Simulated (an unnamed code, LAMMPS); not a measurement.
# How settings change the result for liquid (K,Li)2CO3 at 1000 K (186 atoms), part 4 of 4

Aim: see how far forces, energy, pressure and gap of liquid (K,Li)2CO3 at 1000 K (186 atoms) move when the settings change, and what each change costs. A setting counts as converged where the r.m.s. difference of forces stays under 1 % of the r.m.s. force.

unnamed code; Kohn-Sham DFT, PBE, PAW (set soft_2), plane waves.

The cell: 31 C, 93 O, 24 K and 38 Li. The starting topology of bonds comes from the classical model. Sampling is at Γ alone, for a cell whose shortest periodic width is 14 Å.

So far. Step 8 (Support functions low): Forces differ from the reference by 5.6 meV/Å r.m.s., 0.24 % of their size, well within a tolerance of 1 %; the energy by -4.9 meV/atom and the pressure by -0.021 GPa. It took 3.6 min and 14 cycles; the reference's time can't be set against it, since the two runs asked for unlike analyses. Step 9 (Functional r2SCAN (500 eV)): Forces differ from the reference by 228 meV/Å r.m.s., 9.9 % of their size; the pressure by -2.5 GPa and the gap by +0.43 eV.

### Step 11. The reference in detail

With the settings judged, the reference run is read for its physics.

Length of the force by element:

| element | coordination | atoms | mean length of the force (eV/Å) | spread | least | most |
| --- | --- | --- | --- | --- | --- | --- |
| C | all | 31 | 4.73 | 1.98 | 1.21 | 8.82 |
| K | all | 24 | 0.580 | 0.281 | 0.239 | 1.32 |
| Li | all | 38 | 0.683 | 0.302 | 0.22 | 1.36 |
| O | all | 93 | 3.80 | 2.87 | 0.676 | 16.0 |

Löwdin charges by element (they lack the spilled electrons, 0.050 e an atom on average):

| element | coordination | atoms | mean charge (e) | spread | least | most |
| --- | --- | --- | --- | --- | --- | --- |
| C | all | 31 | 0.645 | 0.0212 | 0.596 | 0.685 |
| K | all | 24 | 0.848 | 0.0118 | 0.834 | 0.871 |
| Li | all | 38 | 0.776 | 0.0134 | 0.753 | 0.805 |
| O | all | 93 | -0.651 | 0.0437 | -0.783 | -0.561 |

Density of states as counts of states in windows of 1 eV (from the Fermi level), total and the larger projections:

| from (eV) | to (eV) | total | O p | C p | O s | K p |
| --- | --- | --- | --- | --- | --- | --- |
| -18 | -16 | 0.0 | 0.0 | 0.0 | 0.0 | 0.0 |
| -16 | -15 | 7.4 | 0.0 | 0.0 | 0.0 | 7.4 |
| -15 | -14 | 50.3 | 0.4 | 0.1 | 0.1 | 49.5 |
| -14 | -13 | 86.2 | 0.9 | 0.2 | 0.1 | 84.7 |
| -13 | -11 | 0.0 | 0.0 | 0.0 | 0.0 | 0.0 |
| -11 | -10 | 0.2 | 0.1 | 0.0 | 0.1 | 0.0 |
| -10 | -9 | 33.5 | 18.8 | 0.7 | 8.8 | 0.2 |
| -9 | -8 | 52.1 | 30.2 | 7.3 | 9.6 | 0.3 |
| -8 | -7 | 128.5 | 82.3 | 26.8 | 14.9 | 0.5 |
| -7 | -6 | 33.4 | 21.3 | 7.2 | 3.9 | 0.1 |
| -6 | -5 | 0.2 | 0.1 | 0.1 | 0.0 | 0.0 |
| -5 | -4 | 35.2 | 33.1 | 0.2 | 0.1 | 0.1 |
| -4 | -3 | 135.8 | 129.7 | 0.5 | 0.4 | 0.3 |
| -3 | -2 | 82.1 | 79.4 | 0.3 | 0.2 | 0.1 |
| -2 | -1 | 49.0 | 48.1 | 0.1 | 0.1 | 0.0 |
| -1 | 0 | 7.9 | 7.8 | 0.0 | 0.0 | 0.0 |
| 0 | 1 | 2.0 | 0.8 | 0.6 | 0.1 | 0.0 |
| 1 | 2 | 2.2 | 0.3 | 0.2 | 0.3 | 0.0 |
| 2 | 3 | 19.0 | 3.8 | 3.9 | 1.1 | 0.0 |
| 3 | 4 | 43.9 | 9.3 | 10.4 | 1.6 | 0.1 |
| 4 | 5 | 62.4 | 9.7 | 10.0 | 1.7 | 0.1 |

Between -26 and -18 eV lie 186 more states.

The stored curve holds about 888 of the 1012 electrons; the rest, give or take the few that broadening carries across the Fermi level, lie in deeper levels below its range.

The levels nearest the highest filled one (over half full), pooled over k-points and spins:

| level less the highest filled one (eV) | occupation |
| --- | --- |
| -0.330 | 2 |
| -0.265 | 2 |
| -0.227 | 2 |
| -0.151 | 2 |
| -0.119 | 2 |
| 0 | 2 |
| 1.54 | 0 |
| 2.58 | 0 |
| 2.89 | 0 |
| 3.01 | 0 |
| 3.06 | 0 |
| 3.28 | 0 |

Valence density in the bc plane at fractional x = 0.261, with atoms of C and O and K and Li within 0.2 Å of it. It is the smooth field of the valence electrons, not physical close to the nuclei.

Values in e/Å³, 13 rows by 16 columns, each cell a mean:
```
0.3 1.2 0.3 0.0 0.0 0.0 0.1 0.0 0.0 0.1 2.1 2.3 0.1 0.2 0.9 0.3
0.1 0.1 0.0 0.0 0.0 0.0 2.4 1.0 0.1 0.8 1.5 1.2 0.3 0.8 3.5 1.1
0.0 0.0 0.0 0.0 0.2 0.4 0.9 0.2 0.2 0.9 0.6 2.5 1.3 0.1 0.4 0.1
0.0 0.1 0.1 0.2 1.0 1.5 2.1 0.3 0.1 0.1 0.1 0.2 0.1 0.2 2.0 0.7
0.1 0.2 0.2 0.1 0.3 0.3 0.1 0.0 0.1 0.1 0.0 0.1 0.7 1.3 3.2 1.1
0.0 0.0 0.2 0.1 1.4 0.2 0.0 0.1 0.1 0.0 0.0 0.2 0.9 0.9 0.4 0.0
0.1 0.2 3.0 1.9 0.2 0.0 0.0 0.6 1.0 0.1 0.0 0.0 0.0 0.1 0.1 0.0
0.2 1.4 1.0 0.4 0.0 0.0 0.0 0.1 0.2 0.2 0.1 0.0 0.0 0.7 2.5 0.7
0.6 4.2 0.9 0.1 0.3 0.7 0.1 0.0 0.0 0.3 0.2 0.0 0.0 0.6 2.2 0.6
0.0 0.2 0.1 0.1 0.5 1.4 0.6 0.2 0.0 0.1 0.8 0.7 0.1 0.0 0.0 0.0
0.0 0.1 0.1 0.0 0.1 0.2 0.2 0.1 0.0 0.1 2.8 2.6 0.1 0.0 0.0 0.0
1.0 1.5 1.8 0.1 0.2 2.7 0.1 0.3 0.5 0.1 0.1 0.1 0.0 0.0 0.1 1.0
1.3 1.8 0.7 0.1 0.0 0.1 0.0 0.1 0.2 0.1 0.4 0.4 0.1 0.1 0.1 0.6
```
Columns run along b (13.9 Å), rows up along c (13.9 Å). Atoms in or near the plane, at fractional coordinates: C at (0.67, 0.87), O at (0.68, 0.20), C at (0.31, 0.73), O at (0.09, 0.35), O at (0.17, 0.48), C at (0.06, 0.04), C at (0.85, 0.61), O at (0.91, 0.68), K at (0.90, 0.88), K at (0.90, 0.38), Li at (0.33, 0.12), Li at (0.42, 0.88).

Electrostatic potential energy in the bc plane at fractional x = 0.261, with atoms of C and O and K and Li within 0.2 Å of it. With pseudopotentials it is smooth inside the atoms' cores, unlike the true potential.

Ten even steps from '0' (-39 eV) to '9' (9 eV), each cell a mean:
```
986459999999999988999999940169998888889
999889999999998766899999852379998632368
999999999999987412689998500279997300037
999999999999998656899975510246998621258
999999999998888889999987887412799887889
999999999974355248999999999877999999999
998888999850004358999989999999999975589
998777899975468999998888899999998720049
998888899998899999998888899999862002489
999999999876789999999999999998541016899
999999999743479999999999999999988778999
999997336876789999978999999999999999999
999883004999999999866999999999999988899
998767679999999999999998889999998643478
995226999999999999999987778899987300048
983005999999999999999887788999988511268
998669999997437999999988889999999877789
999999999986115899999999998899999999999
999999999998778899999999930169999999999
999999999998878999999999931169999999999
999987999986435888888899998999999999999
577511599986325788766789999999999999974
420025899999888888777899999999988899985
720158999999999999888999997799988899999
```
Columns run along b (13.9 Å; values clipped at the 3rd and 97th percentile), rows up along c (13.9 Å). Atoms in or near the plane, at fractional coordinates: C at (0.67, 0.87), O at (0.68, 0.20), C at (0.31, 0.73), O at (0.09, 0.35), O at (0.17, 0.48), C at (0.06, 0.04), C at (0.85, 0.61), O at (0.91, 0.68), K at (0.90, 0.88), K at (0.90, 0.38), Li at (0.33, 0.12), Li at (0.42, 0.88).

Mean Löwdin charges: C +0.65, K +0.85, Li +0.78, O -0.65 e (they miss 0.92 % of the electrons, so they add up to more than the cell's charge). The largest share in the top eV of filled states is O p (99 % of the projected weight), and in the lowest eV of empty states O p (32 % of the projected weight).

### Step 12. Structure statistics

These statistics describe the geometry on which the runs were made.

Density 1.9 g/cm³, 14.39 Å³ an atom.

g(r), total and by pair (bins of 0.2 Å):

| r (Å) | total | O-O | O-Li | O-C | O-K | Li-Li | Li-C |
| --- | --- | --- | --- | --- | --- | --- | --- |
| 1.10 | 0.32 | 0.00 | 0.00 | 1.90 | 0.00 | 0.00 | 0.00 |
| 1.30 | 3.18 | 0.00 | 0.00 | 19.10 | 0.00 | 0.00 | 0.00 |
| 1.50 | 0.03 | 0.00 | 0.00 | 0.18 | 0.00 | 0.00 | 0.00 |
| 1.70 | 0.00 | 0.00 | 0.00 | 0.00 | 0.00 | 0.00 | 0.00 |
| 1.90 | 0.73 | 0.13 | 3.41 | 0.00 | 0.00 | 0.00 | 0.00 |
| 2.10 | 1.48 | 2.56 | 3.90 | 0.00 | 0.00 | 0.33 | 0.40 |
| 2.30 | 1.04 | 2.04 | 2.02 | 0.00 | 0.00 | 0.00 | 1.68 |
| 2.50 | 0.69 | 0.04 | 1.40 | 0.00 | 0.95 | 0.46 | 3.67 |
| 2.70 | 0.81 | 0.19 | 0.90 | 0.00 | 2.51 | 0.38 | 2.94 |
| 2.90 | 0.91 | 0.49 | 0.64 | 0.09 | 2.27 | 1.89 | 2.49 |
| 3.10 | 0.99 | 1.17 | 0.57 | 0.27 | 1.57 | 1.84 | 2.08 |
| 3.30 | 0.97 | 1.13 | 0.57 | 0.48 | 1.20 | 1.34 | 0.83 |
| 3.50 | 1.02 | 0.88 | 0.85 | 0.88 | 0.93 | 1.82 | 0.74 |
| 3.70 | 1.04 | 1.11 | 1.19 | 1.02 | 0.97 | 0.97 | 0.33 |
| 3.90 | 1.20 | 1.03 | 1.23 | 1.76 | 0.84 | 1.15 | 0.65 |
| 4.10 | 1.21 | 1.18 | 1.04 | 1.51 | 1.14 | 0.70 | 0.38 |
| 4.30 | 0.93 | 0.77 | 0.67 | 1.44 | 1.11 | 0.95 | 0.54 |
| 4.50 | 0.86 | 0.85 | 0.64 | 1.28 | 0.83 | 0.59 | 0.53 |
| 4.70 | 0.89 | 1.04 | 0.78 | 0.97 | 0.90 | 1.01 | 0.41 |
| 4.90 | 1.01 | 1.17 | 1.00 | 0.83 | 0.99 | 1.04 | 1.05 |
| 5.10 | 1.00 | 1.11 | 1.01 | 1.04 | 0.90 | 0.85 | 0.93 |
| 5.30 | 1.02 | 1.08 | 1.03 | 1.08 | 0.96 | 0.63 | 0.96 |
| 5.50 | 1.04 | 1.25 | 0.92 | 0.93 | 0.98 | 0.88 | 1.13 |
| 5.70 | 0.94 | 0.97 | 1.00 | 0.90 | 0.88 | 0.91 | 1.08 |
| 5.90 | 1.10 | 1.04 | 1.25 | 1.09 | 1.09 | 0.81 | 1.25 |
| 6.10 | 0.99 | 0.79 | 1.00 | 1.28 | 0.96 | 0.95 | 1.14 |
| 6.30 | 0.95 | 0.87 | 0.96 | 0.83 | 0.99 | 0.96 | 1.14 |
| 6.50 | 0.95 | 0.85 | 0.94 | 0.99 | 0.96 | 1.15 | 1.08 |

Bonds by pair of elements; cutoffs follow the first minimum of g(r), held within bounds set by covalent radii, and pairs that aren't listed don't count as bonded:

| pair A-B | cutoff (Å) | bonds | mean length (Å) | spread (Å) | shortest (Å) | B about A | A about B |
| --- | --- | --- | --- | --- | --- | --- | --- |
| O-Li | 2.58 | 159 | 2.15 | 0.197 | 1.82 | 1.71 | 4.18 |
| O-C | 1.73 | 93 | 1.28 | 0.055 | 1.14 | 1 | 3 |
| O-K | 3.43 | 155 | 2.94 | 0.24 | 2.48 | 1.67 | 6.46 |

The cutoff for O-Li falls short of the minimum of g(r), so counts run low and odd coordinations can be artefacts.

How many atoms have how many bonded neighbours:

| element | mean | 2 | 3 | 4 | 5 | 6 | 7 | 8 | 9 |
| --- | --- | --- | --- | --- | --- | --- | --- | --- | --- |
| C | 3 | 0 | 31 | 0 | 0 | 0 | 0 | 0 | 0 |
| K | 6.46 | 0 | 0 | 0 | 4 | 10 | 6 | 3 | 1 |
| Li | 4.18 | 0 | 6 | 20 | 11 | 1 | 0 | 0 | 0 |
| O | 4.38 | 1 | 8 | 43 | 37 | 4 | 0 | 0 | 0 |

First main peaks of g(r), for some of the pairs, lie near 2.2 Å (O-O), 2.0 Å (O-Li), 1.3 Å (O-C), 2.8 Å (O-K) and 2.4 Å (Li-C).

Local excerpt of 13 atoms (numbers count through the whole input) about O4, which bears the longest force; x, y, z are measured from there.

| atom | x | y | z | distance (Å) | bonds | Löwdin charge (e) | Fx | Fy | Fz (eV/Å) |
| --- | --- | --- | --- | --- | --- | --- | --- | --- | --- |
| O4 | 0.00 | 0.00 | 0.00 | 0.00 | 4 | -0.58 | 10.15 | -2.03 | 12.24 |
| C1 | -0.73 | 0.39 | -0.79 | 1.14 | 3 | 0.67 | -2.48 | 5.74 | -5.12 |
| O2 | -1.03 | -0.55 | -1.50 | 1.90 | 5 | -0.66 | -4.96 | -4.11 | -7.78 |
| O3 | -0.91 | 1.68 | -0.99 | 2.15 | 4 | -0.71 | -0.72 | -0.42 | -0.39 |
| Li156 | 1.08 | -1.40 | -1.23 | 2.16 | 3 | 0.80 | -0.30 | -0.36 | 0.62 |
| K136 | -1.23 | 0.38 | 2.45 | 2.77 | 6 | 0.87 | -0.36 | -0.11 | -0.06 |
| K132 | 1.98 | 1.71 | -0.99 | 2.79 | 6 | 0.87 | 0.31 | 0.22 | -0.14 |
| O27 | -2.08 | -2.41 | 0.69 | 3.26 | 4 | -0.72 | 2.37 | -0.55 | -0.26 |
| Li168 | -2.27 | -2.22 | -1.11 | 3.36 | 5 | 0.76 | 0.35 | -0.22 | 0.00 |
| C25 | -3.04 | -1.62 | 1.10 | 3.61 | 3 | 0.64 | 3.78 | -6.68 | 3.78 |
| O46 | 1.60 | -3.31 | -0.67 | 3.74 | 4 | -0.69 | 1.49 | 0.83 | 0.06 |
| K142 | 2.46 | 0.50 | 2.77 | 3.74 | 5 | 0.85 | -0.17 | -0.14 | 0.54 |
| O28 | -3.60 | -1.09 | 0.18 | 3.77 | 4 | -0.58 | -4.22 | 4.30 | -2.39 |

The column of bonds counts only the pairs O-Li within 2.58 Å, O-C within 1.73 Å, O-K within 3.43 Å; other neighbours, such as metal atoms beside each other in a compound, aren't counted, and periodic images can show an atom twice.

### Step 13. Outcome

| Item | Value |
| --- | --- |
| free energy per atom | -566.1414 eV/atom |
| pressure | 4.23 GPa |
| r.m.s. force component | 2.302 eV/Å |
| gap (highest filled to lowest empty level) | 1.542 eV |
| wall time of the 7 DFT runs | 14 min |

In words: No finished run tests a higher cutoff or a denser k-mesh on its own, so convergence there is open. Of the numerical variants, support functions low (0.24 %) stays within 1 % of the reference; cutoff 250 eV (12 %) lies over 1 %. Among the changes of functional, dispersion, potentials or spin set against this reference that can be judged, functional LDA moves the forces most, by 309 meV/Å r.m.s. (13 %). Left aside here: spin polarised (0.007 meV/Å). At 186 atoms the run with support functions low takes roughly 3.5 times the time of plane waves (whose run also made extra analyses, so the like-for-like ratio is larger), in 14 SCF cycles against 11. Differences between support functions and plane waves include what basis error the plane-wave run still has.

In the run with charge +1 (smearing 0.025 eV, spin polarised): the moment of 0.88 μB falls short of a whole electron because smearing spreads the odd electron over both spins. In the reference run: between filled and empty levels lie 1.54 eV (at Γ alone); a semilocal functional tends to put such gaps too low. In a disordered cell it changes from sample to sample and from frame to frame.

What to keep in mind: In the spin-polarised runs the search for a state of lower energy was switched off. The force components of 2.3 eV/Å r.m.s. come partly from thermal motion and partly from the difference between the classical potential and DFT. The pressure of 4.2 GPa is that of one thermal frame, in which the classical model's bond lengths enter as well as the volume, without the kinetic term. Charged cells carry a uniform neutralising background, with no correction for images.

Wall times in the study that this comes from, which may hold more runs than are used here (K24Li38C31O93, 186 atoms), on shared hosts:

| program | run | level | charge | k-mesh | cutoff | hardware | wall time |
| --- | --- | --- | --- | --- | --- | --- | --- |
| unnamed code | SCF and DOS | PBE | 0 | 1×1×1 | 420 eV | 8 threads of Arm Neoverse V1 | 61 s |
| unnamed code | SCF and DOS | PBE, spin-polarised | 0 | 1×1×1 | 420 eV | 8 threads of Arm Neoverse V1 | 87 s |
| unnamed code | SCF and DOS | LDA | 0 | 1×1×1 | 420 eV | 8 threads of Arm Neoverse V1 | 58 s |
| unnamed code | SCF and DOS (altered settings) | PBE | 0 | 1×1×1 | 250 eV | 8 threads of Arm Neoverse V1 | 34 s |
| unnamed code | SCF and DOS | PBE, spin-polarised | +1 | 1×1×1 | 420 eV | 8 threads of Arm Neoverse V1 | 4.5 min |
| unnamed code | SCF and DOS | PBE, low-accuracy support functions | 0 | 1×1×1 | 420 eV | 8 threads of Arm Neoverse V1 | 3.6 min |
| unnamed code | SCF and DOS | r2SCAN | 0 | 1×1×1 | 500 eV | 8 threads of Arm Neoverse V1 | 2 min |

[Logs are printed without paths, hosts, clocks, repeated set-up lines and the standing remarks that a program may print on its own settings, such as how far it seeks lower states.]

[Hosts, paths, dates, database ids (printed as entryN), source tags and the programs' standing remarks are cut or masked in the printed files.]
